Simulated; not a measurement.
## Ir(100) + 2 layers Pd(100) / 5.0 Å vacuum / Ir(100) under bias

Aim: the current through Ir(100) + 2 layers Pd(100) / 5.0 Å vacuum / Ir(100) against voltage, with the density solved under bias.

Calculated with an electronic-structure code; plane-wave DFT, PBE, PAW files; density and current solved under bias between two reservoirs (Landauer), atoms on ideal sites; PAW set soft_1.

### 1. Set-up

The cell holds 28 atoms: 26 Ir and 2 Pd. Its edges and angles: a = 2.715 Å, b = 2.715 Å, c = 69.027 Å, α = 90.0°, β = 90.0°, γ = 90.0°. It derives from Ir and Pd. Regions: left lead, 15 atoms (13 Ir and 2 Pd); right lead, 13 atoms (13 Ir). Vacuum lies along c.

### 2. Under bias

The density is solved on a 7×7 mesh with one point along the slab's normal, since vacuum closes the cell; the transmission takes a finer 20×20 mesh, because tunnelling weighs small parts of the zone. The current is taken at 300 K, and the energy step of 0.036 eV resolves that Fermi function; the density is filled with the wider smearing of 0.1 eV, which the coarser mesh needs. The outer part of each lead acts as a reservoir. Both signs of the bias are run because the two electrodes differ.

File input.yaml:

```yaml
crystal:
  lattice:
    - [2.7148657757, 0.0, 0.0]
    - [0.0, 2.7148657757, 0.0]
    - [0.0, 0.0, 69.0270951213]
  atoms:
    - { symbol: Ir, position: [0.0, 0.0, 0.1014094536] }
    - { symbol: Ir, position: [0.5, 0.5, 0.1292202719] }
    - { symbol: Ir, position: [0.0, 0.0, 0.1570310902] }
    - { symbol: Ir, position: [0.5, 0.5, 0.1848419085] }
    - { symbol: Ir, position: [0.0, 0.0, 0.2126527268] }
    - { symbol: Ir, position: [0.5, 0.5, 0.2404635451] }
    - { symbol: Ir, position: [0.0, 0.0, 0.2682743634] }
    - { symbol: Ir, position: [0.5, 0.5, 0.2960851817] }
    - { symbol: Ir, position: [0.0, 0.0, 0.323896] }
    - { symbol: Ir, position: [0.5, 0.5, 0.3517068183] }
    - { symbol: Ir, position: [0.0, 0.0, 0.3795176366] }
    - { symbol: Ir, position: [0.5, 0.5, 0.4073284549] }
    - { symbol: Ir, position: [0.0, 0.0, 0.4351392732] }
    - { symbol: Pd, position: [0.5, 0.5, 0.4635049225] }
    - { symbol: Pd, position: [0.0, 0.0, 0.4924254028] }
    - { symbol: Ir, position: [0.0, 0.0, 0.5648607268] }
    - { symbol: Ir, position: [0.5, 0.5, 0.5926715451] }
    - { symbol: Ir, position: [0.0, 0.0, 0.6204823634] }
    - { symbol: Ir, position: [0.5, 0.5, 0.6482931817] }
    - { symbol: Ir, position: [0.0, 0.0, 0.676104] }
    - { symbol: Ir, position: [0.5, 0.5, 0.7039148183] }
    - { symbol: Ir, position: [0.0, 0.0, 0.7317256366] }
    - { symbol: Ir, position: [0.5, 0.5, 0.7595364549] }
    - { symbol: Ir, position: [0.0, 0.0, 0.7873472732] }
    - { symbol: Ir, position: [0.5, 0.5, 0.8151580915] }
    - { symbol: Ir, position: [0.0, 0.0, 0.8429689098] }
    - { symbol: Ir, position: [0.5, 0.5, 0.8707797281] }
    - { symbol: Ir, position: [0.0, 0.0, 0.8985905464] }
kpoints:
  mp_grid: { grid: [7, 7, 1] }
hamiltonian:
  xc: pbe
  pseudopotentials: { kind: paw, paw: { folder: soft_1 } }
scf:
  occupations: { method: fermi_dirac, width: 0.1 }
  max_iter: 80
output:
  current_voltage:
    leads: [[5, 7], [20, 22]]
    bias: [0.5, -0.5, 1.0, -1.0]
    kmesh: [20, 20]
    de: 0.036
    electrode_ends: [14, 15]
  write_potential: true
  write_density: true
  volumetric_format: npy
  elf: true
```

The run is started by

```sh
> dft run input.yaml --threads 4 --pin off --max-ram 15360MiB --backend cpu --events-out ev --progress --plain --runs-dir out
```

Numbers of over 12 decimals in the logs are rounded to 6 here.

The log of the run:

```text
Engine: dft, aarch64-unknown-linux-gnu
Pseudopotentials: kind: paw
Pseudopotential: Ir, paw, valence charge 17, recommended cutoff 420 eV (normal), soft_1/Ir.paw
Pseudopotential: Pd, paw, valence charge 18, recommended cutoff 420 eV (normal), soft_1/Pd.paw
Functional definition: PBE
  parameter kappa = 0.804
  parameter beta = 0.066725
  exchange = pbe_x(kappa = kappa, mu = beta*pi^2/3)
  correlation = pbe_c(beta = beta)
Crystal: 28 atoms, lattice volume = 508.764 Å³
Basis set: ecut = 420 eV, 10155 PW (Γ)
Bands: 287, of which v1, the nominal top of the filled ones, is band 239 counted from 1 (238 counted from 0)
Symmetry: 8 space group operations
Space group: P4mm (ITA 99), of the structure as read, at distance tolerance 8.0e-5 Å
k-points: 10 of 49
Non-local potential: Ir, projectors of the file, l = 0: 3, l = 1: 2, l = 2: 2, l = 3: 1
Non-local potential: Pd, projectors of the file, l = 0: 2, l = 1: 2, l = 2: 2, l = 3: 1
PAW form: soft (Blöchl's): semilocal exchange-correlation on the pseudo side does not see the compensation charge
PAW one-centre angular grid: Ir, 590 points (default); XC on 64 Gauss nodes
PAW one-centre angular grid: Pd, 590 points (default); XC on 64 Gauss nodes
Initial wavefunctions: pseudopotential atomic-orbital guess
Functional: x = pbe(κ = 0.804, μ = 0.219515), c = pbe(β = 0.066725)
SCF iter   1: F=—  HF=-324328.732471 eV  |F-HF|=—  |Δ(HF+E_count)|=         —  Δρ=2.08e-1  dr2=9.75e3  ethr=3.10e-3  ⟨swp⟩=7.0  Hψ=11062  notcnv=0  defer=46
preconditioner: auto → LDOS  [metal: Δε(μ)=0.006 eV  Ē_g=7.087 eV  σ=0.100 eV  W_gap=0.01  n_scr=182 (ndim 8)  ℏωp=26.2 eV  f_vac=0.192  D(μ)=33.50/eV (n_scr^D=402)  β→1.0]
SCF iter   2: F=—  HF=-324322.231129 eV  |F-HF|=—  |Δ(HF+E_count)|=    6.50e0  Δρ=1.22e-1  dr2=2.24e2  ethr=3.10e-3  ⟨swp⟩=4.7  Hψ=9162  notcnv=0  defer=138
SCF iter   3: F=—  HF=-324303.486441 eV  |F-HF|=—  |Δ(HF+E_count)|=    1.87e1  Δρ=4.31e-2  dr2=2.18e2  ethr=3.10e-3  ⟨swp⟩=3.9  Hψ=7592  notcnv=0  defer=122
SCF iter   4: F=—  HF=-324300.926777 eV  |F-HF|=—  |Δ(HF+E_count)|=    2.56e0  Δρ=2.27e-2  dr2=1.33e2  ethr=3.10e-3  ⟨swp⟩=2.9  Hψ=5604  notcnv=0  defer=118
SCF iter   5: F=—  HF=-324300.306819 eV  |F-HF|=—  |Δ(HF+E_count)|=   6.20e-1  Δρ=1.97e-2  dr2=7.62e1  ethr=3.10e-3  ⟨swp⟩=2.2  Hψ=3800  notcnv=0  defer=117
SCF iter   6: F=—  HF=-324299.701241 eV  |F-HF|=—  |Δ(HF+E_count)|=   6.06e-1  Δρ=6.12e-3  dr2=8.63e-1  ethr=3.10e-3  ⟨swp⟩=2.4  Hψ=3409  notcnv=0  defer=118
SCF iter   7: F=—  HF=-324299.654867 eV  |F-HF|=—  |Δ(HF+E_count)|=   4.64e-2  Δρ=5.91e-3  dr2=7.14e0  ethr=1.81e-4  ⟨swp⟩=2.6  Hψ=5053  notcnv=0  defer=118
SCF iter   8: F=—  HF=-324299.642777 eV  |F-HF|=—  |Δ(HF+E_count)|=   1.21e-2  Δρ=3.38e-3  dr2=1.93e0  ethr=1.81e-4  ⟨swp⟩=1.3  Hψ=2838  notcnv=0  defer=118
SCF iter   9: F=—  HF=-324299.634633 eV  |F-HF|=—  |Δ(HF+E_count)|=   8.14e-3  Δρ=4.59e-4  dr2=4.32e-2  ethr=1.81e-4  ⟨swp⟩=1.0  Hψ=2978  notcnv=0  defer=118
SCF iter  10: F=—  HF=-324299.634890 eV  |F-HF|=—  |Δ(HF+E_count)|=   2.57e-4  Δρ=5.63e-4  dr2=1.02e-1  ethr=9.04e-6  ⟨swp⟩=1.2  Hψ=3043  notcnv=0  defer=118
SCF iter  11: F=—  HF=-324299.634535 eV  |F-HF|=—  |Δ(HF+E_count)|=   3.54e-4  Δρ=9.16e-5  dr2=2.44e-3  ethr=9.04e-6  ⟨swp⟩=1.0  Hψ=2749  notcnv=0  defer=118
SCF iter  12: F=—  HF=-324299.634555 eV  |F-HF|=—  |Δ(HF+E_count)|=   1.95e-5  Δρ=3.35e-5  dr2=2.93e-5  ethr=5.10e-7  ⟨swp⟩=2.0  Hψ=3210  notcnv=0  defer=118
SCF iter  13: F=—  HF=-324299.635177 eV  |F-HF|=—  |Δ(HF+E_count)|=   6.22e-4  Δρ=3.22e-5  dr2=7.89e-5  ethr=6.12e-9  ⟨swp⟩=3.0  Hψ=5306  notcnv=0  defer=118
SCF iter  14: F=—  HF=-324299.635175 eV  |F-HF|=—  |Δ(HF+E_count)|=   1.64e-6  Δρ=2.43e-5  dr2=9.81e-6  ethr=6.12e-9  ⟨swp⟩=2.0  Hψ=3881  notcnv=0  defer=118
SCF iter  15: F=—  HF=-324299.635173 eV  |F-HF|=—  |Δ(HF+E_count)|=   1.43e-6  Δρ=3.76e-6  dr2=2.89e-7  ethr=2.05e-9  ⟨swp⟩=2.5  Hψ=5121  notcnv=0  defer=118
SCF iter  16: F=-324299.635173 eV  HF=-324299.635173 eV  |F-HF|=3.60e-8  |Δ(HF+E_count)|=   5.81e-8  Δρ=1.75e-6  dr2=3.87e-8  ethr=2.09e-11  ⟨swp⟩=14.0  Hψ=9790  notcnv=0
SCF 1 converged in 16 iterations: F = -324299.635173 eV  dr2 = 3.87e-8
[...]
bias +0 V, iteration  1: dr2 6.33e-2 eV, mean Fermi level 18.5620 eV
bias +0 V, iteration  2: dr2 5.11e-3 eV, mean Fermi level 18.5655 eV
bias +0 V, iteration  3: dr2 3.26e-4 eV, mean Fermi level 18.5646 eV
bias +0 V, iteration  4: dr2 1.19e-5 eV, mean Fermi level 18.5648 eV
bias +0 V, iteration  5: dr2 1.94e-6 eV, mean Fermi level 18.5650 eV
bias +0 V, iteration  6: dr2 7.15e-8 eV, mean Fermi level 18.5650 eV
bias +0.5 V, iteration  1: dr2 8.39e2 eV, mean Fermi level 18.5424 eV
bias +0.5 V, iteration  2: dr2 9.33e1 eV, mean Fermi level 18.5512 eV
bias +0.5 V, iteration  3: dr2 2.29e0 eV, mean Fermi level 18.5498 eV
bias +0.5 V, iteration  4: dr2 8.49e-2 eV, mean Fermi level 18.5515 eV
bias +0.5 V, iteration  5: dr2 3.00e-4 eV, mean Fermi level 18.5516 eV
bias +0.5 V, iteration  6: dr2 8.64e-5 eV, mean Fermi level 18.5517 eV
bias +0.5 V, iteration  7: dr2 2.81e-5 eV, mean Fermi level 18.5515 eV
bias +0.5 V, iteration  8: dr2 3.28e-6 eV, mean Fermi level 18.5516 eV
[...]
bias -1 V, iteration  5: dr2 5.40e-5 eV, mean Fermi level 18.5961 eV
bias -1 V, iteration  6: dr2 1.13e-5 eV, mean Fermi level 18.5959 eV
bias -1 V, iteration  7: dr2 1.08e-6 eV, mean Fermi level 18.5959 eV
bias -1 V, iteration  8: dr2 4.27e-7 eV, mean Fermi level 18.5959 eV
bias -1 V, iteration  9: dr2 6.83e-8 eV, mean Fermi level 18.5959 eV
transmission: 344 of 3432 steps passed
transmission: 690 of 3432 steps passed
[...]
transmission: 3432 of 3432 steps passed
WARN: The output density's exchange-correlation potential varies sharply where the density is thin. Do not read a vacuum level from v_tot or v_xc, or from such a field of the output density. On a cell that repeats whose density bears no net charge and no dipole along the vacuum's axis use v_es (v_loc + v_h of the components); under efield.dipole_correction with no amplitude use v_es + v_field, which holds any externa [...]
SCF converged after 16 iterations
Free energy (F): -324299.635173 eV
Harris-Foulkes:  -324299.635173 eV  (|F-HF|=3.60e-8)
Internal energy: -324298.828700 eV  (E = F + TS)
E sigma→0 (E₀):  -324299.231937 eV
Entropy (-TS):   -0.806473 eV (-28.803 meV/atom)
Fermi energy:    18.562596 eV
--- Per-component energies (eV) ---
  E_band       = -5613.348825
  E_kinetic    = 14938.120759
  E_local      = -846203.512876  (includes V_loc(G=0)·N_el)
  E_nonlocal   = 5680.065856
  E_hartree    = 417571.542668
  E_xc         = -6262.645258
  E_vxc        = -7023.262469  (∫ρ·V_xc dr)
  E_paw        = -248516.668591  (= ΣΔE_a)
  E_vpaw       = -8147.807662  (= ΣTr[D̂ρ^β])
  E_aug_tail   = 0.009442  (compensation charges beyond the density's cutoff)
  E_ewald      = 338494.259301
  E_smearing   = -0.806473  (= −TS)
  E_closure    = -0.000000  (closes the sum)
  Σ components = -324299.635173   (vs F -324299.635173, Δ=0.00e0)
--- Band table (eV; the first three rows and the last of 10) ---
  k-point 0: bands = [... 235 lower, 17.9939, 18.0162, 18.1791, 18.2103, 18.2103, 18.2229, 18.2559, 18.3141, ... 44 higher]
  k-point 1: bands = [... 235 lower, 17.6849, 17.7134, 17.7216, 17.7708, 17.8056, 17.8110, 17.9747, 18.0876, ... 44 higher]
  k-point 2: bands = [... 235 lower, 17.9406, 17.9933, 18.0048, 18.0371, 18.0762, 18.0933, 18.1201, 18.1420, ... 44 higher]
  k-point 9: bands = [... 235 lower, 19.5640, 19.5692, 19.5699, 19.5739, 19.5774, 19.5863, 19.5955, 19.6178, ... 44 higher]
--- Current–voltage curve ---
  leads      : [5, 7] from 7.00 to 30.04 and [20, 22] from 38.99 to 62.03 Å, reservoirs outside 21.66 and 47.37
  electrodes : end at 33.99 and 38.99 Å
  density    : 324 bands, filled at a thermal energy of 1.000e-1 eV; current at 300 K
  bias (V)   current (A)   every other point   every other energy   edges, levels   drop (V)   electrons moved   misfit (meV)   iterations
        +0      0.0000e0            0.0000e0             0.0000e0        0.0000e0     +0.000            0.00e0           29.3   6
      +0.5     2.0594e-6           1.9345e-6            2.0582e-6       3.2035e-8     +0.486           8.29e-3           28.9   10
      -0.5    -2.4224e-6          -2.4079e-6           -2.4276e-6       2.9242e-9     -0.482          -7.89e-3           26.8   8
        +1     4.6321e-6           4.2964e-6            4.6301e-6       6.3867e-9     +0.973           1.64e-2           29.0   9
        -1    -5.3289e-6          -4.8970e-6           -5.3074e-6       1.1868e-7     -0.959          -1.53e-2           24.1   9
  At 0 V the conductance is 4.1177e-6 S, 5.5868e13 S/m².
```

The job ended after 32 min (4 threads of Arm Neoverse V1, shared host; peak memory 4.3 GiB; 1.7 h of CPU time).

In the SCF lines HF is the Harris–Foulkes energy and dr2 the Hartree energy of the density residual, in eV; the loop may stop once dr2 is under the threshold and the program's other checks hold. Hψ counts applications of the Hamiltonian.

Numbers from this step:

* free energy: -324299.6352 eV
* energy at zero smearing: -324299.2319 eV
* Fermi energy: 18.56 eV
* conductance at 0 V: 5.59e13 S/m²
* conductance at 0 V per cell: 0.05314 G₀
* current at 0.5 V: 2.06e-6 A
* voltage drop at 0.5 V: 0.4860 V
* current at -0.5 V: -2.42e-6 A
* voltage drop at -0.5 V: -0.4815 V
* current at 1 V: 4.63e-6 A
* voltage drop at 1 V: 0.9725 V
* current at -1 V: -5.33e-6 A
* voltage drop at -1 V: -0.9592 V
* cell area: 7.370 Å²
* I/V at the lowest positive bias, per cell: 0.05316 G₀

Cell area 7.370 Å². Current through one cell, I against bias:

| bias (V) | current through one cell, I (μA) |
| --- | --- |
| -1.000 | -5.33 |
| -0.500 | -2.42 |
| 0.000 | 0 |
| 0.500 | 2.06 |
| 1.000 | 4.63 |

Curves for up to five of the biases; the window between the two Fermi levels is ±V/2. Table of transmission per spin, zone mean by energy, zero at the mean Fermi level; read off at these points:

| energy (eV) | 0 V | 0.5 V | -0.5 V | 1 V | -1 V |
| --- | --- | --- | --- | --- | --- |
| -0.792 | - | - | - | 0.0674 | 0.0480 |
| -0.684 | - | - | - | 0.0891 | 0.0472 |
| -0.576 | - | - | - | 0.0982 | 0.0650 |
| -0.468 | - | 0.0924 | 0.0735 | 0.0859 | 0.0808 |
| -0.324 | - | 0.0624 | 0.0648 | 0.0794 | 0.0767 |
| -0.216 | 0.0623 | 0.0567 | 0.0679 | 0.0746 | 0.0644 |
| -0.108 | 0.0614 | 0.0563 | 0.0735 | 0.0617 | 0.0628 |
| 0.000 | 0.0544 | 0.0502 | 0.0610 | 0.0612 | 0.0751 |
| 0.108 | 0.0542 | 0.0497 | 0.0548 | 0.0495 | 0.0766 |
| 0.144 | 0.0550 | 0.0495 | 0.0558 | 0.0480 | 0.0667 |
| 0.216 | 0.0534 | 0.0492 | 0.0608 | 0.0449 | 0.0594 |
| 0.324 | - | 0.0513 | 0.0581 | 0.0438 | 0.0593 |
| 0.468 | - | 0.0547 | 0.0560 | 0.0465 | 0.0815 |
| 0.576 | - | - | - | 0.0425 | 0.0712 |
| 0.684 | - | - | - | 0.0441 | 0.0697 |
| 0.792 | - | - | - | 0.0459 | 0.0636 |

Open channels of the leads at 0 V, zone mean against energy, zero at the Fermi level:

| energy (eV) | channels left | channels right |
| --- | --- | --- |
| -0.288 | 1.91 | 1.89 |
| -0.252 | 1.93 | 1.93 |
| -0.216 | 1.93 | 1.91 |
| -0.180 | 1.9 | 1.91 |
| -0.144 | 1.83 | 1.81 |
| -0.108 | 1.82 | 1.81 |
| -0.072 | 1.82 | 1.82 |
| -0.036 | 1.82 | 1.82 |
| 0.000 | 1.84 | 1.84 |
| 0.036 | 1.84 | 1.84 |
| 0.072 | 1.92 | 1.87 |
| 0.108 | 1.96 | 1.94 |
| 0.144 | 1.92 | 1.92 |
| 0.180 | 1.94 | 1.94 |
| 0.216 | 2.04 | 2.06 |
| 0.252 | 2.14 | 2.14 |
| 0.288 | 2.23 | 2.23 |

Hartree potential energy less that at 0 V, planar mean against z:

| z (Å) | 0.5 V (eV) | -0.5 V (eV) | 1 V (eV) | -1 V (eV) |
| --- | --- | --- | --- | --- |
| 0.0 | -0.0136 | 0.0146 | -0.0250 | 0.0317 |
| 2.5 | 0.103 | -0.102 | 0.207 | -0.201 |
| 5.0 | 0.214 | -0.213 | 0.428 | -0.424 |
| 7.5 | 0.236 | -0.234 | 0.472 | -0.468 |
| 10.0 | 0.236 | -0.234 | 0.472 | -0.467 |
| 12.5 | 0.235 | -0.234 | 0.471 | -0.466 |
| 15.0 | 0.234 | -0.231 | 0.468 | -0.462 |
| 17.5 | 0.232 | -0.228 | 0.464 | -0.455 |
| 20.0 | 0.231 | -0.226 | 0.462 | -0.451 |
| 22.5 | 0.231 | -0.228 | 0.462 | -0.456 |
| 25.0 | 0.230 | -0.228 | 0.460 | -0.455 |
| 27.5 | 0.228 | -0.228 | 0.457 | -0.456 |
| 30.0 | 0.229 | -0.229 | 0.456 | -0.460 |
| 32.5 | 0.225 | -0.228 | 0.450 | -0.455 |
| 35.0 | 0.210 | -0.209 | 0.411 | -0.418 |
| 37.5 | -0.208 | 0.195 | -0.413 | 0.370 |
| 40.0 | -0.252 | 0.243 | -0.504 | 0.482 |
| 42.5 | -0.255 | 0.243 | -0.508 | 0.489 |
| 45.0 | -0.255 | 0.254 | -0.511 | 0.503 |
| 47.5 | -0.255 | 0.256 | -0.510 | 0.509 |
| 50.0 | -0.256 | 0.258 | -0.513 | 0.516 |
| 52.5 | -0.260 | 0.262 | -0.519 | 0.524 |
| 55.0 | -0.261 | 0.263 | -0.522 | 0.526 |
| 57.5 | -0.262 | 0.264 | -0.525 | 0.529 |
| 60.0 | -0.263 | 0.265 | -0.527 | 0.531 |
| 62.5 | -0.263 | 0.265 | -0.527 | 0.531 |
| 65.0 | -0.201 | 0.201 | -0.399 | 0.404 |
| 67.5 | -0.0850 | 0.0857 | -0.167 | 0.173 |

ELF in the ca plane at fractional y = 0.000, with atoms of Ir and Pd within 0.2 Å of it. It is the smooth field of the valence electrons, not physical close to the nuclei.

Values, 5 rows by 16 columns, each cell a mean:
```
0.35 0.21 0.39 0.54 0.30 0.21 0.43 0.53 0.26 0.17 0.35 0.37 0.17 0.02 0.17 0.47
0.29 0.31 0.29 0.35 0.29 0.30 0.30 0.35 0.24 0.20 0.24 0.29 0.13 0.02 0.15 0.33
0.31 0.34 0.30 0.31 0.31 0.33 0.29 0.32 0.24 0.20 0.21 0.21 0.12 0.02 0.16 0.36
0.30 0.27 0.31 0.43 0.29 0.27 0.33 0.42 0.24 0.19 0.29 0.36 0.14 0.02 0.15 0.36
0.38 0.18 0.42 0.52 0.32 0.19 0.46 0.53 0.27 0.17 0.35 0.33 0.19 0.02 0.18 0.50
```
Columns run along c (16.0 Å, from fractional 0.33 to 0.57 of the cell), rows up along a (2.7 Å). Atoms in or near the plane, at fractional coordinates: Ir at (0.38, 0.00), Ir at (0.44, 0.00), Pd at (0.49, 0.00), Ir at (0.56, 0.00).

Electrostatic potential energy in the ca plane at fractional y = 0.000, with atoms of Ir and Pd within 0.2 Å of it. With pseudopotentials it is smooth inside the atoms' cores, unlike the true potential.

Ten even steps from '0' (-55 eV) to '9' (24 eV), each cell a mean:
```
38999973001589998610027999996301489999999840
68999985324799999742258999998534699999999973
89999998767899999876789999999877899999999987
99999999889999899998899999999999999999999999
89999998888999999988889999999988999999999998
78999987445899999864468999998655799999999975
48999984102689999620138999997322589999999851
37999972000589998510027999996200489999999840
```
Columns run along c (16.0 Å, from fractional 0.33 to 0.57 of the cell; values clipped at the 3rd and 97th percentile), rows up along a (2.7 Å). Atoms in or near the plane, at fractional coordinates: Ir at (0.38, 0.00), Ir at (0.44, 0.00), Pd at (0.49, 0.00), Ir at (0.56, 0.00).

Valence density in the ca plane at fractional y = 0.000, with atoms of Ir and Pd within 0.2 Å of it. It is the smooth field of the valence electrons, not physical close to the nuclei.

Ten even steps from '0' (0 e/Å³) to '9' (15 e/Å³), each cell a mean:
```
10000002453100000135520000001486200000000014
00000001221000000012210000000132000000000002
00000000000000000000000000000000000000000000
00000000000000000000000000000000000000000000
00000000000000000000000000000000000000000000
00000000111000000001100000000111000000000001
10000001342000000024410000000365100000000013
20000002564100000146530000001598300000000015
```
Columns run along c (16.0 Å, from fractional 0.33 to 0.57 of the cell), rows up along a (2.7 Å). Atoms in or near the plane, at fractional coordinates: Ir at (0.38, 0.00), Ir at (0.44, 0.00), Pd at (0.49, 0.00), Ir at (0.56, 0.00).

The biased cycles converged, and the potential of a lead differs from one period to the next by at most 29 meV, within some hundredths of an eV as wanted.

By hand: at 1 V the transmission averages 0.0597 per spin between −V/2 and V/2, so I ≈ G0 T V = 7.748×10⁻⁵ S × 0.0597 × 1 V = 4.6e-6 A, against 4.6e-6 A from the program's sum.

### 3. Differences of the sweep

This step: plane-wave DFT, PBE, PAW files; density and current solved under bias between two reservoirs (Landauer), differences of the sweep; PAW set soft_1.

The dI/dV by differences by bias:

| bias (V) | dI/dV by differences (G0 a cell) |
| --- | --- |
| -0.750 | 0.0750 |
| -0.250 | 0.0625 |
| 0.250 | 0.0532 |
| 0.750 | 0.0664 |

Rectification, by row:

| \|V\| (V) | I(+V) / \|I(-V)\| |
| --- | --- |
| 0.5 | 0.8501 |
| 1 | 0.8692 |

### 4. Summary of results

* conductance at 0 V: 5.6e13 S/m²
* current density at -1 V: -7.23e13 A/m²
* current density at -0.5 V: -3.29e13 A/m²
* current density at 0.5 V: 2.79e13 A/m²
* current density at 1 V: 6.28e13 A/m²
* voltage drop at 1 V: 0.973 V

In words: The junction passes 6.3e13 A/m² at 1 V and has a conductance of 5.6e13 S/m² at 0 V. With 0.053 G0 per surface cell the junction lies between tunnelling and contact. 97.3 % of the bias falls between the cuts in the two leads at 1 V, the rest at the reservoirs. From 0.5 to 1 V in size, I/V changes by a factor of 1.1 on the positive branch (near linear) and 1.1 on the negative one (near linear). At ±1 V the current is 1.2 times larger when the upper lead has the higher Fermi level, and the half mesh gives the same sense (1.1). On every other k-point the current differs by up to 8.1 % (at -1 V), a sign, though no proof, that the mesh serves. Spin-orbit coupling is left out, which matters for Ir. Pd(100) is compressed by 1.3 % in plane to fit Ir(100), at its own atomic volume.

[Logs are printed without paths, hosts, clocks, repeated set-up lines and the standing remarks that a program may print on its own settings, such as how far it seeks lower states.]

[Hosts, paths, dates, database ids (printed as entryN), source tags and the programs' standing remarks are cut or masked in the printed files.]
